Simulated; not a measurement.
# Phonons of Ba2N (R-3m)

Question: is the lattice of Ba2N (R-3m) stable, and if so, what are its coupling constant and resistivity?

Main program and level: unnamed code; DFT PBEsol, scalar-relativistic, plane waves, PAW.

## Step 1: The starting structure

It takes space group R-3m (No. 166, trigonal). Conventional cell: a = 4.029 Å, b = 4.029 Å, c = 22.425 Å, α = 90.00°, β = 90.00°, γ = 120.00°. Nearest to Ba lie 3 N at 2.77 Å. Nearest to N lie 6 Ba at 2.77 Å. Farther neighbours and most contacts between anions are not listed.

## Step 2: Relaxation

Lattice constant and positions set the bands and the force constants, so the cell is relaxed first.

File input.yaml:

```yaml
crystal:
  lattice:
    - [2.0145, 1.1630721173, 7.475]
    - [-2.0145, 1.1630721173, 7.475]
    - [0.0, -2.3261442346, 7.475]
  atoms:
    - { symbol: Ba, position: [0.26647, 0.26647, 0.26647] }
    - { symbol: Ba, position: [0.73353, 0.73353, 0.73353] }
    - { symbol: "N", position: [0.0, 0.0, 0.0] }
kpoints:
  mp_grid: { grid: [9, 9, 9] }
hamiltonian:
  xc: pbesol
scf:
  occupations: { method: gaussian, width: 0.1 }
output:
  forces: true
  stress: true
  eigenvalues: true
  write_density: true
  write_potential: true
  elf: true
  volumetric_format: npy
relax:
  adjacent_minimum: "off"
  f_tol: 0.005
  max_steps: 80
  cell: { stress_tol: 0.05 }
```

Run with:

```
dft run input.yaml --threads 4 --pin off --max-ram 10240MiB --backend cpu --events-out ev --progress --plain --runs-dir out
```

Numbers of over 12 decimals in the logs are rounded to 6 here.

The program printed:

```text
basis.fft_grid_basis auto: the FFT boxes are laid along the combinations [[1, -1, 0], [0, 1, 0], [0, -1, 1]] of the cell's own vectors, 4.029, 7.829 and 4.029 Å long. The dense box has 27×54×27 points. Along the cell's own vectors, as sized, it would have 54×54×54, 4.00 times as many. Of the 12 symmetry operations that the crystal satisfies within crystal.symmetry.tolerance (time reversal apart; of a slab, those that [...]
Engine: dft, x86_64-unknown-linux-gnu
Pseudopotentials: kind: paw
Pseudopotential: Ba, paw, valence charge 10, recommended cutoff 420 eV (normal), Ba.paw
Pseudopotential: N, paw, valence charge 5, recommended cutoff 420 eV (normal), N.paw
Functional definition: PBEsol
  exchange = pbesol_x
  correlation = pbesol_c
Crystal: 3 atoms, lattice volume = 105.084 Å³
Basis set: ecut = 420 eV, 2047 PW (Γ), FFT grids on a1−a2, a2, −a2+a3, exchange–correlation on 54×108×54 points (8 copies of the dense FFT grid, shifted against one another)
Bands: 17, of which v1, the nominal top of the filled ones, is band 13 counted from 1 (12 counted from 0)
Symmetry: 12 space group operations
Space group: R-3m (ITA 166), of the structure as read, at distance tolerance 4.7e-5 Å
k-points: 85 of 729
Non-local potential: Ba, projectors of the file, l = 0: 3, l = 1: 2, l = 2: 2, l = 3: 2
Non-local potential: N, projectors of the file, l = 0: 2, l = 1: 2, l = 2: 1
PAW form: soft (Blöchl's): semilocal exchange-correlation on the pseudo side does not see the compensation charge
PAW frozen core: Ba, regenerated for the run's functional, and the local potential with it (the file was generated under x = pbe(κ = 0.804, μ = 0.219515), c = pbe(β = 0.066725))
PAW frozen core: N, regenerated for the run's functional, and the local potential with it (the file was generated under x = pbe(κ = 0.804, μ = 0.219515), c = pbe(β = 0.066725))
PAW one-centre angular grid: Ba, 194 points (default); XC on 64 Gauss nodes
PAW one-centre angular grid: N, 110 points (default); XC on 64 Gauss nodes
Initial density: superposition of atomic densities (neutral atoms: chi_scale 0, normalization atom), corrected by the library's trained network
Initial wavefunctions: pseudopotential atomic-orbital guess
Functional: x = pbesol(κ = 0.804, μ = 0.123457), c = pbesol(β = 0.046)
SCF iter   1: F=—  HF=-12105.298323 eV  |F-HF|=—  |Δ(HF+E_count)|=         —  Δρ=1.21e-2  dr2=2.56e-1  ethr=1.77e-3  ⟨swp⟩=6.8  Hψ=8902  notcnv=0
preconditioner: auto → Kerker (q_TF=auto, 2.148 Å⁻¹)  [metal: Δε(μ)=0.038 eV  Ē_g=10.875 eV  σ=0.100 eV  W_gap=0.21  n_scr=22 (ndim 8)  ℏωp=16.6 eV  f_vac=0.000  D(μ)=1.89/eV (n_scr^D=4)]
SCF iter   2: F=—  HF=-12105.265990 eV  |F-HF|=—  |Δ(HF+E_count)|=   3.23e-2  Δρ=5.79e-3  dr2=3.38e-2  ethr=1.02e-3  ⟨swp⟩=2.5  Hψ=2867  notcnv=0  defer=7
SCF iter   3: F=—  HF=-12105.260208 eV  |F-HF|=—  |Δ(HF+E_count)|=   5.78e-3  Δρ=1.05e-3  dr2=2.30e-3  ethr=1.35e-4  ⟨swp⟩=2.0  Hψ=1833  notcnv=0  defer=7
SCF iter   4: F=—  HF=-12105.260141 eV  |F-HF|=—  |Δ(HF+E_count)|=   6.75e-5  Δρ=2.59e-4  dr2=1.96e-4  ethr=9.20e-6  ⟨swp⟩=2.6  Hψ=2291  notcnv=0  defer=7
SCF iter   5: F=—  HF=-12105.260132 eV  |F-HF|=—  |Δ(HF+E_count)|=   8.32e-6  Δρ=9.65e-5  dr2=2.21e-5  ethr=7.85e-7  ⟨swp⟩=1.8  Hψ=1560  notcnv=0  defer=7
SCF iter   6: F=—  HF=-12105.260140 eV  |F-HF|=—  |Δ(HF+E_count)|=   7.86e-6  Δρ=2.55e-5  dr2=1.66e-6  ethr=8.84e-8  ⟨swp⟩=2.4  Hψ=2163  notcnv=0  defer=7
SCF iter   7: F=—  HF=-12105.260140 eV  |F-HF|=—  |Δ(HF+E_count)|=   6.04e-8  Δρ=6.82e-6  dr2=1.13e-7  ethr=6.64e-9  ⟨swp⟩=2.8  Hψ=2367  notcnv=0  defer=7
SCF iter   8: F=-12105.260140 eV  HF=-12105.260140 eV  |F-HF|=1.54e-9  |Δ(HF+E_count)|=   3.71e-9  Δρ=1.19e-6  dr2=5.09e-9  ethr=4.00e-10  ⟨swp⟩=9.6  Hψ=10521  notcnv=0
SCF 1 converged in 8 iterations: F = -12105.260140 eV  dr2 = 5.09e-9
  greatest PAW one-centre occupation: 0.957 electrons in one spin orbital (limit 2), on the Ba atom at site 1 (counted from 0), in its partial waves of l = 0
relax step   1: F+E_penalty+E_count = -12105.26014029 eV  Δ(F+E_penalty+E_count) = +0.000e0 eV  max|allowed force component| = 3.667e-1 eV/Å  Δτ_max = 0.0000 Å  P = -1.850 GPa  Ω = 105.084 Å³  (8 SCF iters, dr2 threshold 1.00e-7 eV, accepted)
Crystal: 3 atoms, lattice volume = 100.446 Å³
Basis set: ecut = 420 eV, 1987 PW (Γ), FFT grids on a1−a2, a2, −a2+a3, exchange–correlation on 54×108×54 points (8 copies of the dense FFT grid, shifted against one another)
Initial density: handed on by an earlier stage of this run
Initial wavefunctions: those handed on with the density
SCF iter   1: F=—  HF=-12105.320061 eV  |F-HF|=—  |Δ(HF+E_count)|=         —  Δρ=2.29e-2  dr2=1.67e0  ethr=3.10e-3  ⟨swp⟩=7.2  Hψ=8723  notcnv=0
preconditioner: auto → Kerker (q_TF=auto, 2.164 Å⁻¹)  [metal: Δε(μ)=0.015 eV  Ē_g=11.408 eV  σ=0.100 eV  W_gap=0.08  n_scr=22 (ndim 8)  ℏωp=17.0 eV  f_vac=0.000  D(μ)=2.60/eV (n_scr^D=22)]
SCF iter   2: F=—  HF=-12105.117651 eV  |F-HF|=—  |Δ(HF+E_count)|=   2.02e-1  Δρ=9.99e-3  dr2=3.96e-1  ethr=3.10e-3  ⟨swp⟩=2.6  Hψ=2867  notcnv=0  defer=8
SCF iter   3: F=—  HF=-12105.070174 eV  |F-HF|=—  |Δ(HF+E_count)|=   4.75e-2  Δρ=4.84e-3  dr2=2.21e-1  ethr=1.58e-3  ⟨swp⟩=2.0  Hψ=1604  notcnv=0  defer=8
SCF iter   4: F=—  HF=-12105.028595 eV  |F-HF|=—  |Δ(HF+E_count)|=   4.16e-2  Δρ=1.54e-3  dr2=2.06e-3  ethr=8.86e-4  ⟨swp⟩=3.9  Hψ=2735  notcnv=0  defer=8
SCF iter   5: F=—  HF=-12105.028676 eV  |F-HF|=—  |Δ(HF+E_count)|=   8.15e-5  Δρ=4.01e-4  dr2=1.01e-3  ethr=8.24e-6  ⟨swp⟩=2.3  Hψ=2830  notcnv=0  defer=8
SCF iter   6: F=—  HF=-12105.028514 eV  |F-HF|=—  |Δ(HF+E_count)|=   1.62e-4  Δρ=1.12e-4  dr2=2.61e-5  ethr=4.05e-6  ⟨swp⟩=2.4  Hψ=1807  notcnv=0  defer=8
SCF iter   7: F=—  HF=-12105.028525 eV  |F-HF|=—  |Δ(HF+E_count)|=   1.05e-5  Δρ=2.87e-5  dr2=2.04e-6  ethr=1.05e-7  ⟨swp⟩=2.5  Hψ=2338  notcnv=0  defer=7
SCF iter   8: F=-12105.028525 eV  HF=-12105.028525 eV  |F-HF|=9.39e-9  |Δ(HF+E_count)|=   4.22e-7  Δρ=8.12e-6  dr2=1.05e-7  ethr=1.20e-9  ⟨swp⟩=11.4  Hψ=13141  notcnv=0
SCF 2 converged in 8 iterations: F = -12105.028525 eV  dr2 = 1.05e-7
relax step   2: F+E_penalty+E_count = -12105.02852512 eV  Δ(F+E_penalty+E_count) = +2.316e-1 eV  max|allowed force component| = 1.546e0 eV/Å  Δτ_max = 0.1948 Å  P = +3.559 GPa  Ω = 100.446 Å³  energy of the carried Pulay correction = +2.653e-3 eV  (8 SCF iters, dr2 threshold 3.00e-7 eV, rejected (line search))
Crystal: 3 atoms, lattice volume = 100.840 Å³
SCF iter   1: F=—  HF=-12105.546216 eV  |F-HF|=—  |Δ(HF+E_count)|=         —  Δρ=2.41e-2  dr2=1.71e0  ethr=3.10e-3  ⟨swp⟩=7.4  Hψ=8570  notcnv=0
preconditioner: auto → Kerker (q_TF=auto, 2.162 Å⁻¹)  [metal: Δε(μ)=0.001 eV  Ē_g=10.739 eV  σ=0.100 eV  W_gap=0.00  n_scr=22 (ndim 8)  ℏωp=16.9 eV  f_vac=0.000  D(μ)=2.26/eV (n_scr^D=16)]
SCF iter   2: F=—  HF=-12105.378850 eV  |F-HF|=—  |Δ(HF+E_count)|=   1.67e-1  Δρ=1.30e-2  dr2=2.77e-1  ethr=3.10e-3  ⟨swp⟩=2.8  Hψ=2952  notcnv=0  defer=7
SCF iter   3: F=—  HF=-12105.338178 eV  |F-HF|=—  |Δ(HF+E_count)|=   4.07e-2  Δρ=4.42e-3  dr2=1.60e-1  ethr=1.11e-3  ⟨swp⟩=2.1  Hψ=2085  notcnv=0  defer=7
SCF iter   4: F=—  HF=-12105.312962 eV  |F-HF|=—  |Δ(HF+E_count)|=   2.52e-2  Δρ=2.29e-3  dr2=5.06e-2  ethr=6.42e-4  ⟨swp⟩=1.1  Hψ=1450  notcnv=0  defer=7
SCF iter   5: F=—  HF=-12105.302533 eV  |F-HF|=—  |Δ(HF+E_count)|=   1.04e-2  Δρ=5.91e-4  dr2=3.34e-3  ethr=2.02e-4  ⟨swp⟩=2.5  Hψ=2278  notcnv=0  defer=7
SCF iter   6: F=—  HF=-12105.301924 eV  |F-HF|=—  |Δ(HF+E_count)|=   6.10e-4  Δρ=1.12e-4  dr2=4.91e-5  ethr=1.33e-5  ⟨swp⟩=2.4  Hψ=2170  notcnv=0  defer=7
SCF iter   7: F=—  HF=-12105.301924 eV  |F-HF|=—  |Δ(HF+E_count)|=   3.32e-8  Δρ=2.76e-5  dr2=1.52e-6  ethr=1.96e-7  ⟨swp⟩=2.6  Hψ=2338  notcnv=0  defer=7
SCF iter   8: F=—  HF=-12105.301924 eV  |F-HF|=—  |Δ(HF+E_count)|=   7.24e-7  Δρ=6.01e-6  dr2=9.94e-8  ethr=6.07e-9  ⟨swp⟩=2.3  Hψ=2401  notcnv=0  defer=7
SCF iter   9: F=—  HF=-12105.301924 eV  |F-HF|=—  |Δ(HF+E_count)|=   9.11e-9  Δρ=1.55e-6  dr2=4.06e-9  ethr=3.98e-10  ⟨swp⟩=2.3  Hψ=2094  notcnv=0  defer=7
SCF iter  10: F=—  HF=-12105.301924 eV  |F-HF|=—  |Δ(HF+E_count)|=   2.27e-9  Δρ=4.09e-7  dr2=2.74e-10  ethr=1.62e-11  ⟨swp⟩=2.7  Hψ=2492  notcnv=0  defer=7
SCF iter  11: F=-12105.301924 eV  HF=-12105.301924 eV  |F-HF|=3.64e-12  |Δ(HF+E_count)|=  9.64e-11  Δρ=1.10e-7  dr2=2.07e-11  ethr=1.00e-12  ⟨swp⟩=7.2  Hψ=8249  notcnv=0
SCF 3 converged in 11 iterations: F = -12105.301924 eV  dr2 = 2.07e-11
relax step   3: F+E_penalty+E_count = -12105.30192445 eV  Δ(F+E_penalty+E_count) = -4.178e-2 eV  max|allowed force component| = 3.455e-2 eV/Å  Δτ_max = 0.0174 Å  P = -0.316 GPa  Ω = 100.840 Å³  energy of the carried Pulay correction = +2.423e-3 eV  (11 SCF iters, accepted)
[...]
relax step   4: F+E_penalty+E_count = -12105.30560226 eV  Δ(F+E_penalty+E_count) = -3.678e-3 eV  max|allowed force component| = 1.620e-3 eV/Å  Δτ_max = 0.0046 Å  P = +0.054 GPa  Ω = 99.891 Å³  energy of the carried Pulay correction = +2.979e-3 eV  (6 SCF iters, dr2 threshold 3.00e-7 eV, accepted)
[...]
relax step   5: F+E_penalty+E_count = -12105.30549644 eV  Δ(F+E_penalty+E_count) = +1.058e-4 eV  max|allowed force component| = 2.369e-3 eV/Å  Δτ_max = 0.0035 Å  P = +0.001 GPa  Ω = 100.225 Å³  energy of the carried Pulay correction = +2.782e-3 eV  (5 SCF iters, dr2 threshold 2.74e-8 eV, accepted)
Initial wavefunctions: pseudopotential atomic-orbital guess (no wavefunctions were taken with the density)
iter 1 solved again at ethr=1.25e-6 eV; its pass at ethr=3.10e-3 eV (dr2=3.13e-4 eV) is discarded
SCF iter   1: F=—  HF=-12105.303428 eV  |F-HF|=—  |Δ(HF+E_count)|=         —  Δρ=1.06e-4  dr2=2.06e-6  ethr=1.25e-6  ⟨swp⟩=2.7  Hψ=12396  notcnv=0
preconditioner: auto → Kerker (q_TF=auto, 2.165 Å⁻¹)  [metal: Δε(μ)=0.014 eV  Ē_g=11.019 eV  σ=0.100 eV  W_gap=0.08  n_scr=22 (ndim 8)  ℏωp=17.0 eV  f_vac=0.000  D(μ)=1.93/eV (n_scr^D=10)]
SCF iter   2: F=—  HF=-12105.303436 eV  |F-HF|=—  |Δ(HF+E_count)|=   8.03e-6  Δρ=5.40e-5  dr2=7.63e-7  ethr=8.25e-9  ⟨swp⟩=2.0  Hψ=2417  notcnv=0
SCF iter   3: F=—  HF=-12105.303437 eV  |F-HF|=—  |Δ(HF+E_count)|=   8.19e-7  Δρ=2.63e-5  dr2=9.41e-8  ethr=3.05e-9  ⟨swp⟩=2.0  Hψ=1701  notcnv=0
SCF iter   4: F=—  HF=-12105.303437 eV  |F-HF|=—  |Δ(HF+E_count)|=   2.85e-7  Δρ=1.15e-6  dr2=2.92e-9  ethr=3.76e-10  ⟨swp⟩=2.0  Hψ=2339  notcnv=0
SCF iter   5: F=—  HF=-12105.303437 eV  |F-HF|=—  |Δ(HF+E_count)|=  6.18e-11  Δρ=3.42e-7  dr2=4.21e-10  ethr=1.17e-11  ⟨swp⟩=1.3  Hψ=1535  notcnv=0
SCF iter   6: F=-12105.303437 eV  HF=-12105.303437 eV  |F-HF|=1.82e-12  |Δ(HF+E_count)|=  1.46e-11  Δρ=1.19e-7  dr2=2.37e-11  ethr=1.00e-12  ⟨swp⟩=5.0  Hψ=7435  notcnv=0
SCF 6 converged in 6 iterations: F = -12105.303437 eV  dr2 = 2.37e-11
relax step   6: F+E_penalty+E_count = -12105.30343723 eV  Δ(F+E_penalty+E_count) = +2.059e-3 eV  max|allowed force component| = 2.103e-3 eV/Å  Δτ_max = 0.0000 Å  P = -0.035 GPa  Ω = 100.225 Å³  stress off target by 4.59e-2 GPa  SCF on the basis re-selected at this cell (its energy is not comparable with the rows above)  (6 SCF iters)
basis re-selected at this cell: Δ(F+E_penalty+E_count) = +2.059e-3 eV, ΔP = -0.036 GPa vs the last step (what re-selecting the basis moved, of the pressure what is left beyond the Pulay correction that the steps carried, after the strain that the cell walked since its last selection, with what the two solves' SCF thresholds leave and, on support functions, any second-order correction that the steps lacked; it is no m [...]
SCF converged after 6 iterations
Free energy (F): -12105.303437 eV
Harris-Foulkes:  -12105.303437 eV  (|F-HF|=1.82e-12)
Internal energy: -12105.293771 eV  (E = F + TS)
E sigma→0 (E₀):  -12105.298604 eV
Entropy (-TS):   -0.009667 eV (-3.222 meV/atom)
Fermi energy:    8.156140 eV
--- Per-component energies (eV) ---
  E_band       = -102.574528
  E_kinetic    = 466.765426
  E_local      = -1230.170762  (includes V_loc(G=0)·N_el)
  E_nonlocal   = 163.437818
  E_hartree    = 468.897317
  E_xc         = -393.778436
  E_vxc        = -348.047419  (∫ρ·V_xc dr)
  E_paw        = -10402.957493  (= ΣΔE_a)
  E_vpaw       = -92.354426  (= ΣTr[D̂ρ^β])
  E_aug_tail   = 0.000082  (compensation charges beyond the density's cutoff)
  E_ewald      = -1177.818687
  E_core_change = 0.330965  (= ΣΔE_core)
  E_smearing   = -0.009667  (= −TS)
  E_closure    = 0.000000  (closes the sum)
  Σ components = -12105.303437   (vs F -12105.303437, Δ=0.00e0)
--- Forces (eV/Å), atoms counted from 1 ---
  atom   1  Ba     0.00000000     0.00000000    -0.00210345
  atom   2  Ba    -0.00000000    -0.00000000     0.00210345
  atom   3  N     -0.00000000     0.00000000    -0.00000000
  max |Σ_I F_I| component: 1.16e-18 eV/Å
--- Stress (GPa, compression-positive) ---
       -0.045853       0.000000       0.000000
        0.000000      -0.045853       0.000000
       -0.000000       0.000000      -0.012949
  P = ⅓ Tr σ = -0.0349 GPa (-0.349 kbar)
--- Band table (eV; the first three rows and the last of 85) ---
  k-point 0: bands = [... 9 lower, 5.2082, 6.0454, 6.0454, 6.6755, 9.7420, 10.0970, 10.6524, 10.6524]
  k-point 1: bands = [... 9 lower, 5.4294, 5.8265, 6.1104, 7.1409, 9.6037, 9.9481, 10.4589, 10.8455]
  k-point 2: bands = [... 9 lower, 5.6189, 6.0877, 6.2487, 7.6554, 9.0141, 9.9952, 10.5263, 10.9414]
  k-point 84: bands = [... 9 lower, 5.3545, 6.0017, 6.1125, 7.4228, 8.9427, 9.5990, 10.9281, 10.9510]
--- Relaxed structure (5 steps of the walk, 4 accepted, 1 SCFs on fresh bases) ---
  F+E_penalty+E_count = -12105.30343723 eV   max|allowed force component| = 2.103e-3 eV/Å   (the final SCF, on the basis selected at the relaxed cell)
  cell:  # Å, volume = 100.2251 Å³
    - [1.964661, 1.134297, 7.495675]
    - [-1.964661, 1.134297, 7.495675]
    - [0, -2.268595, 7.495675]
  atoms:
    - { symbol: Ba, position: [0.267606, 0.267606, 0.267606] }
    - { symbol: Ba, position: [0.732394, 0.732394, 0.732394] }
    - { symbol: N, position: [0, 0, 0] }
```

Elapsed: 11 s, on 4 threads of Intel Xeon 6975P-C (Granite Rapids), shared host; peak memory 0.63 GiB; 40 s of CPU time.

This run has no spin polarisation although its electron count is odd.

Relaxation path:

| step | energy less that of the first step (eV) | largest force component (eV/Å) | pressure (GPa) | volume (Å³) |
| --- | --- | --- | --- | --- |
| 1 | 0.0000 | 0.3667 | -1.85 | 105.08 |
| 2 | 0.2316 | 1.5455 | 3.56 | 100.45 |
| 3 | -0.0418 | 0.0345 | -0.32 | 100.84 |
| 4 | -0.0455 | 0.0016 | 0.05 | 99.89 |
| 5 | -0.0454 | 0.0024 | 0.00 | 100.23 |
| 6* | -0.0433 | 0.0021 | -0.03 | 100.23 |

Relaxation steps marked * repeat the geometry before them on a plane-wave basis chosen anew for their cell, so energy and pressure can jump there. Relaxation step 2 was tried and not accepted.

Forces are held to the 12 operations that the run works with; a distortion that breaks them can't arise in this run.

| conventional cell, symmetrised | before | after | change |
| --- | --- | --- | --- |
| a (Å) | 4.029 | 3.929 | -2.5 % |
| b (Å) | 4.029 | 3.929 | -2.5 % |
| c (Å) | 22.425 | 22.487 | +0.3 % |
| volume (Å³/atom) | 35.03 | 33.41 | -4.6 % |

The atoms that moved most (Å, as changes of fractional coordinates times the final cell):

| atom | dx | dy | dz | length |
| --- | --- | --- | --- | --- |
| Ba2 | 0.000 | 0.000 | -0.026 | 0.026 |
| Ba1 | 0.000 | 0.000 | 0.026 | 0.026 |

Final coordinates:

```cif
data_structure
_symmetry_space_group_name_H-M 'P 1'
_symmetry_Int_Tables_number 1
_cell_length_a 7.8315
_cell_length_b 7.8315
_cell_length_c 7.8315
_cell_angle_alpha 29.058
_cell_angle_beta 29.058
_cell_angle_gamma 29.058
_cell_volume 100.23
loop_
_atom_site_label
_atom_site_type_symbol
_atom_site_fract_x
_atom_site_fract_y
_atom_site_fract_z
_atom_site_occupancy
Ba1 Ba 0.26761 0.26761 0.26761 1
Ba2 Ba 0.73239 0.73239 0.73239 1
N3 N 0.00000 0.00000 0.00000 1
```

Numbers from this step:

- pressure: -0.03488 GPa
- volume per atom: 33.41 Å³
- metallic on mesh: yes
- gap on the k-mesh: 0 eV

ELF in the ac plane of the conventional cell at fractional y = 0.000, with atoms of Ba and N within 0.2 Å of it. It is the smooth field of the valence electrons, not physical close to the nuclei.

Ten even steps from '_' (0.03) to '@' (0.83), each cell a mean:
```
##%%%%**--::::::::::==##%%%%
==--....--**%%%%##==::..::--
..______..--====--::..____..
==------::::::::::::--------
::::......::------::....::::
##%%@@##==..______::**%%%%%%
::==%%@@**::......--##@@##--
##**++--::--++++==::::--++**
______....::----::::..______
______..--++******==::______
________..::------::..______
**++++==--::::::::::--==++**
++====--::........::::--==++
______..::--======--..______
______..--==++++++==::______
______..::::------::..______
%%##**==::::==++--::--++##%%
..==%%@@**::____..==%%@@##::
##%%##**--..______::==##%%%%
......::::--====----::......
------::::::::::::::::::----
..______::==++**++--..______
++==::..::++##%%**==::::--++
**%%@@##--........::++%%%%##
```
Columns run along a (3.9 Å), rows up along c (22.5 Å), edges of the conventional cell, whose origin can differ from the input's. Atoms in or near the plane, at fractional coordinates: Ba at (0.00, 0.27), Ba at (0.00, 0.73), N at (0.00, 0.00).

Electrostatic potential energy in the ac plane of the conventional cell at fractional y = 0.000, with atoms of Ba and N within 0.2 Å of it. With pseudopotentials it is smooth inside the atoms' cores, unlike the true potential.

Values in eV, 24 rows by 14 columns, each cell a mean:
```
-14  -9   3   9   9   7   5   5   6   8   9   8  -2 -13
 10  10   9   7   4   1  -2  -3  -1   2   5   8   9  10
 10   9   9   8   7   6   5   5   5   6   7   8   9   9
 10  10  10  10  10  10  10  10  10  10  10  10  10  10
  7   7   8   9  10  10  10  10  10  10   9   9   8   7
-22 -19 -13  -4   4   7   8   8   8   6   1  -8 -16 -21
-32 -32 -28 -16  -1   5   8   9   7   4  -7 -22 -31 -32
 -9  -7  -2   4   8  10  10  11  10   9   6   1  -4  -8
  8   8   9   9   8   7   7   6   7   8   8   9   9   8
  8   8   7   6   4   1  -2  -3  -1   2   5   7   8   8
  9   9   9   8   7   6   5   5   5   6   7   8   9   9
 11  11  11  10  10  10  10  10  10  10  10  10  11  11
 10  10  10  10  10  10   9   9   9  10  10  10  10  10
  9   9   8   7   6   5   3   3   4   5   7   8   8   9
  8   8   7   6   4   1  -1  -2   0   3   5   7   8   8
  8   8   8   9   9   9   8   8   8   9   9   9   8   8
-16 -13  -7   1   6   9  10  10  10   8   4  -3 -10 -15
-32 -32 -29 -17  -2   5   8   8   7   3  -8 -23 -31 -32
-15 -13  -7   0   5   7   8   9   8   7   3  -3 -10 -14
  8   9   9  10  10  10  10  10  10  10  10   9   9   9
 10  10  10  10  10  10  10   9  10  10  10  10  10  10
  9   9   9   8   6   5   3   3   4   5   7   8   9   9
 10  10   9   7   5   1  -2  -3  -1   3   6   8  10  10
-22 -17  -1   9   9   8   7   6   7   9  10   7  -8 -20
```
Columns run along a (3.9 Å; values clipped at the 3rd and 97th percentile), rows up along c (22.5 Å), edges of the conventional cell, whose origin can differ from the input's. Atoms in or near the plane, at fractional coordinates: Ba at (0.00, 0.27), Ba at (0.00, 0.73), N at (0.00, 0.00).

[end of part 1 of 5]

[Logs are printed without paths, hosts, clocks, repeated set-up lines and the standing remarks that a program may print on its own settings, such as how far it seeks lower states.]

[Hosts, paths, dates, database ids (printed as entryN), source tags and the programs' standing remarks are cut or masked in the printed files.]
